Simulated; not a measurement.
# Bands, cutoff and cost in G0W0 for In2S3 (alpha (ferroelectric) quintuple layer), part 2 of 2

Wanted: a G0W0 gap for In2S3 (alpha (ferroelectric) quintuple layer) that is converged in bands and cutoff, or an estimate of the limit.

G0W0 on PBE, plane waves, PAW. Known limits of the many-body steps: not at the basis limit; coarse mesh for a sheet; no spin-orbit coupling.

So far. Step 4 (572 empty bands, screening to 65 eV): Against the run with 6×6×1 mesh, 266 empty bands, screening to 39 eV, the gap moves by +0.03 eV.

### 5. 1051 empty bands, screening to 97.5 eV

File input.yaml:

```yaml
crystal:
  lattice:
    - [3.9280832381, 0.0, 0.0]
    - [-1.9640416191, 3.4018198724, 0.0]
    - [0.0, 0.0, 36.0]
  atoms:
    - { symbol: S, position: [0.0, 0.0, 0.5887208904] }
    - { symbol: In, position: [0.3333333333, 0.6666666667, 0.5569093653] }
    - { symbol: S, position: [0.3333333333, 0.6666666667, 0.489955579] }
    - { symbol: In, position: [0.6666666667, 0.3333333333, 0.4447571059] }
    - { symbol: S, position: [0.0, 0.0, 0.4112791096] }
  periodic: [true, true, false]
kpoints:
  mp_grid: { grid: [6, 6, 1] }
hamiltonian:
  xc: pbe
scf:
  occupations: { method: fixed }
gw:
  n_empty_bands: 1051
  ecut_chi: 97.5
  qp_bands: [v2, c2]
  qp_kpoints: band_edges
  screening: { model: contour_deformation }
```

Run with:

```
$ dft run input.yaml --threads 8 --pin off --max-ram 17510MiB --backend cpu --events-out ev --progress --plain --runs-dir out
```

Numbers of over 12 decimals in the logs are rounded to 6 here.

Output:

```text
[...]
Crystal: 5 atoms, lattice volume = 481.055 Å³
Basis set: ecut = 420 eV, 9529 PW (Γ)
Bands: 27, of which v1, the nominal top of the filled ones, is band 22 counted from 1 (21 counted from 0)
Symmetry: 6 space group operations
[...]
k-points: 7 of 36 (time reversal used)
[...]
1    24     -3.0722   -10.4096    -3.6644   -14.6863  0.7554    -2.4491    -2.4599  root
[...]
6    21     -7.6717   -17.7181     2.1058   -14.8820  0.7123    -8.4272    -8.4020  root
     6    22     -6.4844   -17.7127     2.2591   -14.7092  0.7086    -7.2521    -7.2289  root
     6    23     -3.4069    -8.8272    -3.5046   -12.8605  0.7661    -2.8712    -2.8782  root
     6    24     -3.2731   -10.5175    -3.8493   -15.1146  0.7510    -2.5077    -2.5253  root
[key lines of the parts left out:]
SCF converged after 8 iterations
Free energy (F): -13904.574140 eV
Fermi energy:    -6.335244 eV
```

Wall time 14 min (8 threads of Intel Xeon 6975P-C (Granite Rapids), shared host); peak memory 15 GiB.

This step gave:

```yaml
bands_summed: 1073
plane_waves_in_the_screening_matrix: 1059
g0w0_gap_on_the_mesh: 2.353 eV
k_of_the_valence_top: 0, 0.1667, 0
k_of_the_conduction_bottom: 0, 0, 0
starting_gap_on_the_mesh: 1.163 eV
least_direct_g0w0_gap_on_the_computed_points: 2.420 eV
```

Against the run with 6×6×1 mesh, 572 empty bands, screening to 65 eV, the gap moves by +0.03 eV.

### 6. Changing the k mesh: 3×3×1 mesh, 266 empty bands, screening to 39 eV

A second mesh at equal bands and cutoff isolates the sampling error. Bands and cutoff differ from the step before, so it is read against an earlier run that matches them.

Changes to input.yaml since step 5:

```diff
@@ -13,3 +13,3 @@
 kpoints:
-  mp_grid: { grid: [6, 6, 1] }
+  mp_grid: { grid: [3, 3, 1] }
 hamiltonian:
@@ -19,4 +19,4 @@
 gw:
-  n_empty_bands: 1051
-  ecut_chi: 97.5
+  n_empty_bands: 266
+  ecut_chi: 39.0
   qp_bands: [v2, c2]
```

Output:

```text
[...]
Crystal: 5 atoms, lattice volume = 481.055 Å³
Basis set: ecut = 420 eV, 9529 PW (Γ)
Bands: 27, of which v1, the nominal top of the filled ones, is band 22 counted from 1 (21 counted from 0)
Symmetry: 6 space group operations
[...]
k-points: 3 of 9 (time reversal used)
[...]
1    23     -3.9995    -9.6333    -3.3564   -13.7865  0.7503    -3.1753    -3.2027  root
     1    24     -3.4365    -9.4996    -3.4247   -13.7127  0.7485    -2.6207    -2.6482  root
     2    21     -7.6108   -17.6017     2.5385   -14.8751  0.7352    -7.8032    -7.7989  root
     2    22     -6.4317   -17.6196     2.7110   -14.6942  0.7012    -6.6480    -6.6460  root
     2    23     -3.3562    -8.9053    -3.2874   -12.8715  0.7529    -2.6592    -2.6774  root
     2    24     -3.2045   -10.6505    -3.4997   -15.0974  0.7433    -2.2105    -2.2573  root
[key lines of the parts left out:]
SCF converged after 8 iterations
Free energy (F): -13904.296083 eV
Fermi energy:    -6.338763 eV
```

The job ended after 15 s (8 threads; peak memory 2.9 GiB; 84 s of CPU time).

This step gave:

```
bands summed                                 : 288
plane waves in the screening matrix          : 217
G0W0 gap on the mesh                         : 2.025 eV
k of the valence top                         : 0, 0.3333, 0
k of the conduction bottom                   : 0, 0, 0
starting gap on the mesh                     : 1.227 eV
least direct G0W0 gap on the computed points : 2.039 eV
```

Against the run with 6×6×1 mesh, 266 empty bands, screening to 39 eV, the gap moves by −0.27 eV, while the start moved by +0.06 eV. A band edge is found at another k point on this mesh.

### 7. Side by side

Times are wall times on 8 threads of Intel Xeon 6975P-C (Granite Rapids), shared host, good to a factor of about two.

```
 mesh        files            frequency  bands summed  cutoff (eV)  start (eV)  G0W0 (eV)     time  host memory (GiB)
6×6×1  default PAW  contour deformation           116         19.5       1.163      2.379     17 s                2.0
6×6×1  default PAW  contour deformation           288           39       1.163      2.292     74 s                5.9
6×6×1  default PAW  contour deformation           594           65       1.163      2.320  2.8 min                 13
6×6×1  default PAW  contour deformation          1073         97.5       1.163      2.353   14 min                 15
3×3×1  default PAW  contour deformation           288           39       1.227      2.025     15 s                2.9
```

The parts of the quasiparticle energy at the two band edges (eV; QP = start + Σx + Σc − Vxc):

```
       run               edge  start      Σx     Σc     Vxc     Z     QP
 116 bands        valence top  -6.34  -18.44   2.53  -15.79  0.75  -6.46
 116 bands  conduction bottom  -5.17  -10.11  -2.36  -13.56  0.78  -4.08
 288 bands        valence top  -6.34  -18.44   2.36  -15.79  0.74  -6.63
 288 bands  conduction bottom  -5.17  -10.11  -2.62  -13.56  0.78  -4.34
 594 bands        valence top  -6.34  -18.44   2.13  -15.79  0.73  -6.86
 594 bands  conduction bottom  -5.17  -10.11  -2.82  -13.56  0.77  -4.54
1073 bands        valence top  -6.34  -18.44   1.95  -15.79  0.73  -7.04
1073 bands  conduction bottom  -5.17  -10.11  -2.96  -13.56  0.77  -4.68
```

### 8. What came out

```
116 bands, 19.5 eV                  : 2.379 eV
288 bands, 39 eV                    : 2.292 eV
594 bands, 65 eV                    : 2.320 eV
1073 bands, 97.5 eV                 : 2.353 eV
estimated limit in bands and cutoff : 2.40 eV
mesh and start                      : 6×6×1, PBE
```

What this shows: A line in one over the bands through the two highest rungs gives 2.40 eV, +0.04 eV from the top rung; the pair below gives 2.35 eV, in fair agreement. The rungs stand 0.02 eV (116 bands), 0.10 eV (288 bands), 0.08 eV (594 bands) and 0.04 eV (1073 bands) from it. From 116 to 1073 bands the gap moves by −0.03 eV while the time grows 48-fold. Σc changes by −0.58 eV at the valence top and −0.61 eV at the conduction bottom, so the levels themselves move more than the gap between them. On the 3×3×1 mesh in place of 6×6×1 the gap differs by −0.27 eV, of which +0.06 eV is already in the start. The mesh in the plane is coarse for a sheet; gap and any exciton binding can still move on denser ones. The many-body steps are scalar-relativistic: spin-orbit coupling is not in them.

[Paths, hosts, dates, memory and timing lines, banners, echoed tables and standing remarks are left out of the program output.]

[Logs are printed without paths, hosts, clocks, repeated set-up lines and the standing remarks that a program may print on its own settings, such as how far it seeks lower states.]

[Runs of the session that timed out or met a known fault of the program may be left out.]

[Cells called generated may have been cut or substituted from an entry of the Crystallography Open Database or the Materials Project.]

[Hosts, paths, dates, database ids (printed as entryN), source tags and the programs' standing remarks are cut or masked in the printed files.]
